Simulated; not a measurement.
# Li2O (111) on Al(111): work function and capacitance, part 2 of 3

Aim: how a film of Li2O (111) changes the work function of Al(111), and how thick it looks to a field.

Plane-wave DFT, PBE-D3(BJ), built-in PAW.

So far. Step 6 (Relaxing in the field, 25 atoms, units 1, field 0.1 V/Å): The dipole is 0.370 e·Å. Step 7 (Field on, atoms free, 25 atoms, units 1, field -0.1 V/Å): The dipole is -0.0491 e·Å.

## (8) Film on the metal, relaxed, 34 atoms, units 2

System of this step: 2 units of Li2O (111) on Al(111). The cell holds 34 atoms: 16 Al, 12 Li and 6 O. Its edges and angles: a = 5.658 Å, b = 5.658 Å, c = 31.176 Å, α = 90.0°, β = 90.0°, γ = 120.0°. Regions: metal, 16 atoms (16 Al); film, 18 atoms (12 Li and 6 O). Vacuum lies along c.

The next thickness, treated alike, to see whether the work function has settled and what the added layers screen.

Input file input.yaml:

```yaml
crystal:
  lattice:
    - [5.6583213099, 0.0, 0.0]
    - [-2.8291606562, 4.9002499864, 0.0]
    - [0.0, 0.0, 31.1760343639]
  atoms:
    - { symbol: Al, position: [0.0, 0.0, 0.2886832846] }
    - { symbol: Al, position: [0.0, 0.5, 0.2886832846] }
    - { symbol: Al, position: [0.5, 0.0, 0.2886832846] }
    - { symbol: Al, position: [0.5, 0.5, 0.2886832846] }
    - { symbol: Al, position: [0.33333333, 0.16666667, 0.3644187776] }
    - { symbol: Al, position: [0.33333333, 0.66666667, 0.3644187776] }
    - { symbol: Al, position: [0.83333333, 0.16666667, 0.3644187776] }
    - { symbol: Al, position: [0.83333333, 0.66666667, 0.3644187776] }
[... 22 atom lines left out ...]
    - { symbol: O, position: [0.8333333367, 0.3333333333, 0.6899272227] }
    - { symbol: Li, position: [0.1666666667, 0.3333333333, 0.7113167154] }
    - { symbol: Li, position: [0.4999999967, 3.3e-09, 0.7113167154] }
    - { symbol: Li, position: [0.8333333367, 0.6666666633, 0.7113167154] }
kpoints:
  mp_grid: { grid: [6, 6, 1] }
hamiltonian:
  xc: pbe
  dispersion: d3bj
scf:
  occupations: { method: fermi_dirac, width: 0.1 }
  convergence: { dr2_threshold: 1.0e-09 }
efield:
  axis: 3
  dipole_correction: true
  ramp_position: 0.97
  ramp_width: 0.06
relax:
  f_tol: 0.005
  max_steps: 90
  constraints: [{ sites: [0, 1, 2, 3, 4, 5, 6, 7] }]
output:
  dos: { projected: true, e_range: [-8, 6] }
  bader: true
  write_potential: true
  write_density: true
  volumetric_format: npy
  elf: true
```

On the command line:

```console
$ dft run input.yaml --threads 4 --pin off --max-ram 8192MiB --backend cpu --events-out ev --progress --plain --runs-dir out
```

Elapsed: 11 min, on 4 threads of AMD EPYC (Zen 3), shared host; peak memory 2.2 GiB.

The steps of the relaxation:

```csv
step,energy less that of the first step (eV),largest force component (eV/Å)
1,0.0000,3.0711
2,-0.6442,1.5558
3,-0.9147,0.2758
4,-0.9415,0.1650
5,-0.9527,0.0498
6,-0.9538,0.0146
7,-0.9541,0.0045
```

The run keeps the 3 symmetry operations that it works with, so distortions that break them were not tested.

The atoms that moved most (Å):

```csv
atom,dx,dy,dz,length
Li18,0.000,0.000,0.361,0.361
Li17,0.000,0.000,0.334,0.334
Li19,0.000,0.000,0.332,0.332
O20,-0.004,-0.005,0.315,0.315
O22,0.007,-0.001,0.315,0.315
O21,-0.003,0.006,0.315,0.315
Li24,0.004,-0.005,0.288,0.288
Li23,-0.006,-0.001,0.288,0.288
```

Numbers from this step:

```yaml
energy_at_zero_smearing: -14482.7010 eV
work_function_upper_face: 2.814 eV
work_function_lower_face: 3.989 eV
dipole_along_the_normal: 0.1801 e·Å
step_between_the_vacuum_levels: -1.175 eV
```

The density of states has structure finer than the step of the table below, so its rows give means over 0.25 eV, whole bins alone (the curve runs from -8 to 2 eV). Peaks (eV: height): -3.120: 43.5, -2.910: 35.8, -2.700: 37.1, -2.280: 38.4, -2.210: 38.5, -2.140: 47.5, -1.720: 49.4.

Table of density of states by energy, zero at the Fermi level; means over each step:

```csv
energy (eV),density of states (states/eV a cell)
-7.75,5.24
-7.50,3.68
-7.25,3.09
-7.00,2.87
-6.75,3.23
-6.50,5.50
-6.25,5.29
-6.00,3.53
-5.75,4.51
-5.50,2.39
-5.25,5.21
-5.00,6.77
-4.75,8.22
-4.50,2.07
-4.25,3.38
-4.00,6.39
-3.75,9.59
-3.50,15.6
-3.25,15.4
-3.00,18.9
-2.75,22.3
-2.50,19.7
-2.25,27.2
-2.00,18.5
-1.75,29.1
-1.50,16.5
-1.25,9.75
-1.00,6.93
-0.75,5.70
-0.50,8.78
-0.25,7.34
0.00,7.03
0.25,7.37
0.50,8.44
0.75,8.72
1.00,9.28
1.25,5.56
1.50,7.83
1.75,6.03
```

Projected DOS per atom over height of the atomic layer and energy from the Fermi level. Layers: Al4 Al4 Al4 Al4 Li3 O3 Li3 Li3 O3 Li3 from below.

Ten even steps from '0' (0.00 states/eV) to '9' (4.04 states/eV), each cell a mean:
```
0000000000
0000000000
1111000000
1001000000
1001000000
1001000000
0000000000
0000030030
1000070090
0000070060
0111050050
0000030020
1001010010
0000000000
0000000000
1001000000
0000000000
0000000000
0000000000
0000000000
0000000000
0000000000
```
Columns: height of the atomic layer (Å) from 9 to 22.4 (not evenly spaced); rows upwards: energy from the Fermi level (eV) from -7.95 to 1.95.

ELF in the ca plane at fractional y = 0.000, with atoms of Al and Li and O within 0.2 Å of it. It is the smooth field of the valence electrons, not physical close to the nuclei.

Ten even steps from '0' (0.00 × 1e-1) to '9' (9.73 × 1e-1), each cell a mean:
```
56666301145214788751001232210000000000000000
56655532454126866861485000000000000000000000
55555566653126854761597000000000000000000000
54554567652015887861142000000000000000000000
55655567763112567641000000000000000000000000
56666423675100112310000011000000000000000000
56665111366106840000000178400000000000000000
46665122266118960000000299600000000000000000
56666211476103520000011034100000000000000000
56665545764100000000246531110000000000000000
55554566653100000100378886532100000000000000
55554466653100002871487677642100000000000000
56655555665200004982486477642100000000000000
56666411255311110330378787542100000000000000
56666313146312464210146776421000000000000000
```
Columns run along c (16.0 Å, from fractional 0.43 to 0.94 of the cell), rows up along a (5.7 Å). Atoms in or near the plane, at fractional coordinates: Al at (0.51, 0.99), Al at (0.51, 0.50), Li at (0.59, 0.50), O at (0.61, 0.83), Li at (0.63, 0.17), Li at (0.68, 0.83), O at (0.70, 0.17), Li at (0.72, 0.50).

Electrostatic potential energy in the ca plane at fractional y = 0.000, with atoms of Al and Li and O within 0.2 Å of it. With pseudopotentials it is smooth inside the atoms' cores, unlike the true potential.

Ten even steps from '0' (-29 eV) to '9' (5 eV), each cell a mean:
```
88887356447999954898767999999999999999999999
77888533468999500287302799999999999999999999
55788866789999400187201699999999999999999999
44688888899999721698535899999999999999999999
55788766789999988999888889999999999999999999
77887444578987679999999866789999999999999999
88885465368862037999998511489999999999999999
88885476458861017999998400389999999999999999
88886344468874358999999733689999999999999999
66787655689998888899999988999999999999999999
45688888899999988668996579999999999999999999
45688888899999984115970018999999999999999999
66788755678999983005860007999999999999999999
88887434358999996337982149999999999999999999
88987357547999999888999999999999999999999999
```
Columns run along c (16.0 Å, from fractional 0.43 to 0.94 of the cell; values clipped at the 3rd and 97th percentile), rows up along a (5.7 Å). Atoms in or near the plane, at fractional coordinates: Al at (0.51, 0.99), Al at (0.51, 0.50), Li at (0.59, 0.50), O at (0.61, 0.83), Li at (0.63, 0.17), Li at (0.68, 0.83), O at (0.70, 0.17), Li at (0.72, 0.50).

Valence density in the ca plane at fractional y = 0.000, with atoms of Al and Li and O within 0.2 Å of it. It is the smooth field of the valence electrons, not physical close to the nuclei.

Values in e/Å³, 8 rows by 16 columns, each cell a mean:
```
0.2 0.2 0.2 0.2 0.2 0.1 0.1 0.4 2.7 0.4 1.4 0.1 0.0 0.0 0.0 0.0
0.2 0.2 0.2 0.2 0.2 0.2 0.1 0.6 4.5 0.5 3.3 0.1 0.0 0.0 0.0 0.0
0.2 0.2 0.2 0.2 0.2 0.2 0.1 0.2 0.6 0.1 0.1 0.1 0.0 0.0 0.0 0.0
0.2 0.1 0.2 0.2 0.2 0.1 0.1 2.4 0.9 0.0 0.0 2.8 0.3 0.0 0.0 0.0
0.2 0.2 0.2 0.2 0.2 0.1 0.1 1.3 0.5 0.0 0.1 1.6 0.2 0.0 0.0 0.0
0.2 0.2 0.2 0.2 0.2 0.2 0.1 0.0 0.1 0.2 0.7 1.0 0.1 0.0 0.0 0.0
0.2 0.2 0.2 0.2 0.2 0.2 0.1 0.0 1.3 2.9 2.4 3.7 0.1 0.0 0.0 0.0
0.2 0.1 0.2 0.2 0.2 0.1 0.1 0.1 0.3 0.4 0.8 1.1 0.1 0.0 0.0 0.0
```
Columns run along c (16.0 Å, from fractional 0.35 to 0.86 of the cell), rows up along a (5.7 Å). Atoms in or near the plane, at fractional coordinates: Al at (0.51, 0.99), Al at (0.51, 0.50), Li at (0.59, 0.50), O at (0.61, 0.83), Li at (0.63, 0.17), Li at (0.68, 0.83), O at (0.70, 0.17), Li at (0.72, 0.50).

The relaxation took 7 steps and lowered the energy by 0.95 eV; the largest force on the free atoms ends at 0.0045 eV/Å.

The work function is now 2.81 eV, -1.24 eV from the bare metal.

## (9) Single point, 34 atoms, units 2, field 0.1 V/Å

Input file input.yaml:

```yaml
crystal:
  lattice:
    - [5.6583213037, 7.0e-10, 0.0]
    - [-2.8291606525, 4.9002499914, 0.0]
    - [0.0, 0.0, 31.1760343639]
  atoms:
    - { symbol: Al, position: [0.0, 0.0, 0.2886832846] }
    - { symbol: Al, position: [0.0, 0.5, 0.2886832846] }
    - { symbol: Al, position: [0.5, 0.0, 0.2886832846] }
    - { symbol: Al, position: [0.5, 0.5, 0.2886832846] }
    - { symbol: Al, position: [0.3333333333, 0.1666666667, 0.3644187776] }
    - { symbol: Al, position: [0.3333333333, 0.6666666667, 0.3644187776] }
    - { symbol: Al, position: [0.8333333333, 0.1666666667, 0.3644187776] }
    - { symbol: Al, position: [0.8333333333, 0.6666666667, 0.3644187776] }
    - { symbol: Al, position: [0.1666666667, 0.3333333333, 0.4374984162] }
    - { symbol: Al, position: [0.1628852475, 0.8318855339, 0.436855387] }
    - { symbol: Al, position: [0.6690002864, 0.3371147525, 0.436855387] }
    - { symbol: Al, position: [0.6681144661, 0.8309997136, 0.436855387] }
    - { symbol: Al, position: [-0.0051015774, 0.0002303807, 0.5128165755] }
    - { symbol: Al, position: [0.0053319581, 0.5051015774, 0.5128165755] }
    - { symbol: Al, position: [0.5, 0.0, 0.506710304] }
    - { symbol: Al, position: [0.4997696193, 0.4946680419, 0.5128165755] }
    - { symbol: Li, position: [0.1666666667, 0.3333333333, 0.5937012956] }
    - { symbol: Li, position: [0.5, 0.0, 0.5945597781] }
    - { symbol: Li, position: [0.8333333333, 0.6666666667, 0.5936394525] }
    - { symbol: O, position: [0.1653905589, 0.6655556498, 0.614459178] }
    - { symbol: O, position: [0.5001650909, 0.3346094411, 0.614459178] }
    - { symbol: O, position: [0.8344443502, -0.0001650909, 0.614459178] }
    - { symbol: Li, position: [0.1654791542, -0.0001073218, 0.6349949538] }
    - { symbol: Li, position: [0.5001073218, 0.665586476, 0.6349949538] }
    - { symbol: Li, position: [0.834413524, 0.3345208458, 0.6349949538] }
    - { symbol: Li, position: [0.1664652543, 0.6664884219, 0.6776415051] }
    - { symbol: Li, position: [0.5000231676, 0.3335347457, 0.6776415051] }
    - { symbol: Li, position: [0.8335115781, -2.31676e-05, 0.6776415051] }
    - { symbol: O, position: [0.1668525801, 2.35613e-05, 0.6989630228] }
    - { symbol: O, position: [0.4999764387, 0.6668290187, 0.6989630228] }
    - { symbol: O, position: [0.8331709813, 0.3331474199, 0.6989630228] }
    - { symbol: Li, position: [0.1666666667, 0.3333333333, 0.7182756762] }
    - { symbol: Li, position: [0.5, 0.0, 0.7182591914] }
    - { symbol: Li, position: [0.8333333333, 0.6666666667, 0.718276147] }
kpoints:
  mp_grid: { grid: [6, 6, 1] }
hamiltonian:
  xc: pbe
  dispersion: d3bj
scf:
  occupations: { method: fermi_dirac, width: 0.1 }
  convergence: { dr2_threshold: 1.0e-10 }
efield:
  axis: 3
  dipole_correction: true
  ramp_position: 0.9742
  ramp_width: 0.0607
  amplitude: 0.1
output:
  write_potential: true
  write_density: true
  volumetric_format: npy
```

Wall time 2.3 min (4 threads); peak memory 2.1 GiB.

The dipole is 0.407 e·Å.

## (10) Single point, 34 atoms, units 2, field -0.1 V/Å

input.yaml, as its differences from that of step 9:

```diff
@@ -53,3 +53,3 @@
   ramp_width: 0.0607
-  amplitude: 0.1
+  amplitude: -0.1
 output:
```

It took 2.6 min on 4 threads; peak memory 2 GiB; 8.5 min of CPU time.

The dipole is -0.0475 e·Å.

## (11) Field on, atoms free, 34 atoms, units 2, field 0.1 V/Å

The same pair of relaxations in the field for this thickness.

input.yaml, as its differences from that of step 10:

```diff
@@ -53,3 +53,7 @@
   ramp_width: 0.0607
-  amplitude: -0.1
+  amplitude: 0.1
+relax:
+  f_tol: 0.001
+  max_steps: 60
+  constraints: [{ sites: [0, 1, 2, 3, 4, 5, 6, 7] }]
 output:
```

Wall time 6.4 min (4 threads); peak memory 2 GiB.

The steps of the relaxation:

```csv
step,energy less that of the first step (eV),largest force component (eV/Å)
1,0.0000,0.0547
2,-0.0007,0.0214
3,-0.0009,0.0050
4,-0.0009,0.0021
5,-0.0009,0.0003
```

The run keeps the 3 symmetry operations that it works with, so distortions that break them were not tested.

The atoms that moved most (Å):

```csv
atom,dx,dy,dz,length
O29,0.000,0.000,-0.010,0.010
O31,0.000,0.000,-0.010,0.010
O30,0.000,0.000,-0.010,0.010
O22,0.001,0.000,-0.010,0.010
O21,0.000,0.001,-0.010,0.010
O20,0.000,-0.001,-0.010,0.010
Li18,0.000,0.000,-0.007,0.007
Li24,0.000,0.000,-0.006,0.006
```

The relaxed structure:

```xyz
34
Lattice="5.6583 0.0000 0.0000 -2.8292 4.9002 0.0000 0.0000 0.0000 31.1760" Properties=species:S:1:pos:R:3
Al    0.0000    0.0000    9.0000
Al   -1.4146    2.4501    9.0000
Al    2.8292    0.0000    9.0000
Al    1.4146    2.4501    9.0000
Al    1.4146    0.8167   11.3611
Al    0.0000    3.2668   11.3611
Al    4.2437    0.8167   11.3611
Al    2.8292    3.2668   11.3611
Al    0.0000    1.6334   13.6410
Al   -1.4325    4.0762   13.6201
Al    2.8317    1.6526   13.6201
Al    1.4299    4.0717   13.6201
Al   -0.0317    0.0011   15.9912
Al   -1.3978    2.4771   15.9912
Al    2.8292    0.0000   15.7949
Al    1.4295    2.4221   15.9912
Li    0.0000    1.6334   18.5059
Li    2.8292    0.0000   18.5291
Li    2.8292    3.2668   18.5037
O    -0.9475    3.2607   19.1466
O     1.8830    1.6404   19.1466
O     4.7228   -0.0008   19.1466
Li    0.9369   -0.0006   19.7907
Li    0.9466    3.2618   19.7907
Li    3.7748    1.6390   19.7907
Li   -0.9435    3.2662   21.1204
Li    1.8858    1.6341   21.1204
Li    4.7160   -0.0001   21.1204
O     0.9439    0.0001   21.7807
O     0.9425    3.2675   21.7807
O     3.7719    1.6326   21.7807
Li    0.0000    1.6334   22.3896
Li    2.8292    0.0000   22.3897
Li    2.8292    3.2668   22.3896
```

The relaxation took 5 steps and lowered the energy by 8.9e-4 eV; the largest force on the free atoms ends at 2.8e-4 eV/Å.

The dipole is 0.424 e·Å.

## (12) Relaxing in the field, 34 atoms, units 2, field -0.1 V/Å

input.yaml, as its differences from that of step 11:

```diff
@@ -53,3 +53,3 @@
   ramp_width: 0.0607
-  amplitude: 0.1
+  amplitude: -0.1
 relax:
```

Run time: 4.2 min. Hardware: 4 threads; peak memory 1.9 GiB; 14 min of CPU time.

Step by step:

```csv
step,energy less that of the first step (eV),largest force component (eV/Å)
1,0.0000,0.0493
2,-0.0007,0.0203
3,-0.0008,0.0024
4,-0.0008,0.0009
```

The run keeps the 3 symmetry operations that it works with, so distortions that break them were not tested.

The atoms that moved most (Å):

```csv
atom,dx,dy,dz,length
O31,0.000,0.000,0.013,0.013
O29,0.000,0.000,0.013,0.013
O30,0.000,0.000,0.013,0.013
O22,0.000,0.000,0.013,0.013
O21,0.000,0.000,0.013,0.013
O20,0.000,0.000,0.013,0.013
Li26,0.000,0.000,0.009,0.009
Li28,0.000,0.000,0.009,0.009
```

The relaxation took 4 steps and lowered the energy by 8.3e-4 eV; the largest force on the free atoms ends at 8.6e-4 eV/Å.

The dipole is -0.0639 e·Å.

## (13) Film on the metal, relaxed, 43 atoms, units 3

System of this step: 3 units of Li2O (111) on Al(111). The cell holds 43 atoms: 16 Al, 18 Li and 9 O. Its edges and angles: a = 5.658 Å, b = 5.658 Å, c = 33.843 Å, α = 90.0°, β = 90.0°, γ = 120.0°. Regions: metal, 16 atoms (16 Al); film, 27 atoms (18 Li and 9 O). Vacuum lies along c.

Input file input.yaml:

```yaml
crystal:
  lattice:
    - [5.6583213099, 0.0, 0.0]
    - [-2.8291606562, 4.9002499864, 0.0]
    - [0.0, 0.0, 33.8433926076]
  atoms:
    - { symbol: Al, position: [0.0, 0.0, 0.2659307861] }
    - { symbol: Al, position: [0.0, 0.5, 0.2659307861] }
    - { symbol: Al, position: [0.5, 0.0, 0.2659307861] }
    - { symbol: Al, position: [0.5, 0.5, 0.2659307861] }
    - { symbol: Al, position: [0.33333333, 0.16666667, 0.3356972058] }
    - { symbol: Al, position: [0.33333333, 0.66666667, 0.3356972058] }
    - { symbol: Al, position: [0.83333333, 0.16666667, 0.3356972058] }
    - { symbol: Al, position: [0.83333333, 0.66666667, 0.3356972058] }
[... 31 atom lines left out ...]
    - { symbol: O, position: [0.8333333367, 0.6666666633, 0.7143655285] }
    - { symbol: Li, position: [0.1666666667, 0.6666666733, 0.7340692139] }
    - { symbol: Li, position: [0.4999999967, 0.3333333433, 0.7340692139] }
    - { symbol: Li, position: [0.8333333367, 3.3e-09, 0.7340692139] }
kpoints:
  mp_grid: { grid: [6, 6, 1] }
hamiltonian:
  xc: pbe
  dispersion: d3bj
scf:
  occupations: { method: fermi_dirac, width: 0.1 }
  convergence: { dr2_threshold: 1.0e-09 }
efield:
  axis: 3
  dipole_correction: true
  ramp_position: 0.97
  ramp_width: 0.06
relax:
  f_tol: 0.005
  max_steps: 90
  constraints: [{ sites: [0, 1, 2, 3, 4, 5, 6, 7] }]
output:
  write_potential: true
  write_density: true
  volumetric_format: npy
```

Wall time 13 min (4 threads); peak memory 2.5 GiB.

The steps of the relaxation:

```csv
step,energy less that of the first step (eV),largest force component (eV/Å)
1,0.0000,3.0685
2,-0.6590,1.5582
3,-0.9367,0.2645
4,-0.9638,0.0985
5,-0.9747,0.0397
6,-0.9757,0.0078
7,-0.9762,0.0082
8,-0.9762,0.0040
```

The run keeps the 3 symmetry operations that it works with, so distortions that break them were not tested.

The atoms that moved most (Å):

```csv
atom,dx,dy,dz,length
Li18,0.000,0.000,0.354,0.354
Li17,0.000,0.000,0.327,0.327
Li19,0.000,0.000,0.325,0.325
O20,-0.004,-0.006,0.304,0.304
O22,0.007,-0.001,0.304,0.304
O21,-0.003,0.007,0.304,0.304
Al15,0.000,0.000,-0.289,0.289
Li24,0.004,-0.006,0.276,0.276
```

Running mean over 2.361 and then 2.667 Å of the planar mean; the ramp of the sawtooth is left out. Table of electron's electrostatic potential energy less the Fermi level by z:

```csv
z (Å),electron's electrostatic potential energy less the Fermi level (eV)
4,3.98
5,3.95
6,3.60
7,1.85
8,-1.13
9,-3.68
10,-4.63
11,-4.79
12,-4.93
13,-4.96
14,-4.89
15,-4.74
16,-3.85
17,-2.43
18,-1.90
19,-2.43
20,-2.97
21,-3.05
22,-3.04
23,-3.04
24,-2.75
25,-1.47
26,0.647
27,2.28
28,2.74
29,2.78
30,2.79
```

The relaxation took 8 steps and lowered the energy by 0.98 eV; the largest force on the free atoms ends at 0.0040 eV/Å.

By hand: a sheet of dipoles makes a step −p/(ε₀A) in the electron's potential. With e/ε₀ = 180.95 V·Å, p = 0.1837 e·Å and A = 27.73 Å², that is −180.95 × (0.1837) / 27.73 = -1.199 eV, and the two vacuum levels of the run differ by -1.199 eV.

The work function is now 2.79 eV, -1.27 eV from the bare metal.

(Continued in part 3 of 3.)

[Logs are printed without paths, hosts, clocks, repeated set-up lines and the standing remarks that a program may print on its own settings, such as how far it seeks lower states.]

[Hosts, paths, dates, database ids (printed as entryN), source tags and the programs' standing remarks are cut or masked in the printed files.]

[Maps of the electrostatic potential energy from the program leave out the sawtooth potential of an applied field or a dipole correction, so their vacuum need not be flat; planar profiles and work functions include it.]
